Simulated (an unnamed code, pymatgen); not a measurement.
**Powder indexing, worked**

Radiation: neutrons of λ = 1.1545 Å. One phase. Its formula is Ta3PtC.

The pattern is calculated, not measured: kinematic powder neutron diffraction, constant wavelength, bound coherent scattering lengths of natural elements, Lorentz factor 1/(sin² θ cos θ), nuclear scattering alone (pymatgen; no thermal factor). Listed are all lines between 0° and 80°.

| 2θ (°) | I |
| --- | --- |
| 15.671 | 4.3 |
| 22.232 | 24.0 |
| 27.316 | 69.3 |
| 31.644 | 95.9 |
| 35.496 | 3.5 |
| 39.015 | 16.6 |
| 45.360 | 100.0 |
| 48.281 | 2.6 |
| 51.075 | 10.4 |
| 53.762 | 61.7 |
| 56.360 | 46.5 |
| 58.882 | 1.5 |
| 61.339 | 15.6 |
| 66.090 | 27.5 |
| 68.400 | 2.4 |
| 70.673 | 9.6 |
| 72.915 | 39.6 |
| 75.131 | 93.1 |
| 77.323 | 2.1 |
| 79.497 | 5.6 |

**Task.** Index the lines, give the cell and say what the absences tell of the space group.

Take 1/d² = (2 sin θ/λ)² for each line. The values are whole multiples N of one number, 0.055773 Å⁻², so the metric is cubic with N = h² + k² + l².

```
2θ (°)  1/d² (Å⁻²)   N       hkl  a = d√N (Å)
15.671     0.05578   1       100       4.2342
22.232     0.11155   2       110       4.2343
27.316     0.16732   3       111       4.2343
31.644     0.22309   4       200       4.2344
35.496     0.27886   5       210       4.2344
39.015     0.33464   6       211       4.2343
45.360     0.44618   8       220       4.2344
48.281     0.50196   9  221, 300       4.2344
51.075     0.55774  10       310       4.2343
53.762     0.61350  11       311       4.2344
56.360     0.66927  12       222       4.2344
58.882     0.72505  13       320       4.2344
61.339     0.78083  14       321       4.2343
66.090     0.89236  16       400       4.2344
68.400     0.94814  17  322, 410       4.2344
70.673     1.00391  18  411, 330       4.2344
72.915     1.05968  19       331       4.2344
75.131     1.11547  20       420       4.2343
77.323     1.17122  21       421       4.2344
79.497     1.22700  22       332       4.2344
```

Cell: a = 4.2344 Å; volume 75.9 Å³.

In the true structure no condition holds for general hkl: the lattice is primitive. The space group sets no further condition on zones or rows. Absences alone leave P23, Pm-3, P432, P-43m and Pm-3m; intensities must choose among them.

In the model, 1 formula unit of Ta3PtC fills the cell, 15.2 Å³ a site, density 16.40 g/cm³.

Structure used (Ta3PtC, Pm-3m (no. 221)):

| site | atom | x | y | z |
| --- | --- | --- | --- | --- |
| 1a | Pt | 0 | 0 | 0 |
| 3c | Ta | 1/2 | 1/2 | 0 |
| 1b | C | 1/2 | 1/2 | 1/2 |

A made-up structure: cell and coordinates come from a r2SCAN relaxation of a made-up starting structure.

Run times and hardware (Ta3PtC), all on 4 threads of Arm Neoverse V2, shared host:

| program | run | level | atoms | k-mesh | cutoff | wall time |
| --- | --- | --- | --- | --- | --- | --- |
| pymatgen | neutron powder pattern | – | – | – | – | 1.3 s |
| unnamed code | cell relaxation | r2SCAN | 5 | 6×6×6 | 500 eV | 11 s |

[Logs are printed without paths, hosts, clocks, repeated set-up lines and the standing remarks that a program may print on its own settings, such as how far it seeks lower states.]

[A formula made up here can match a known compound.]
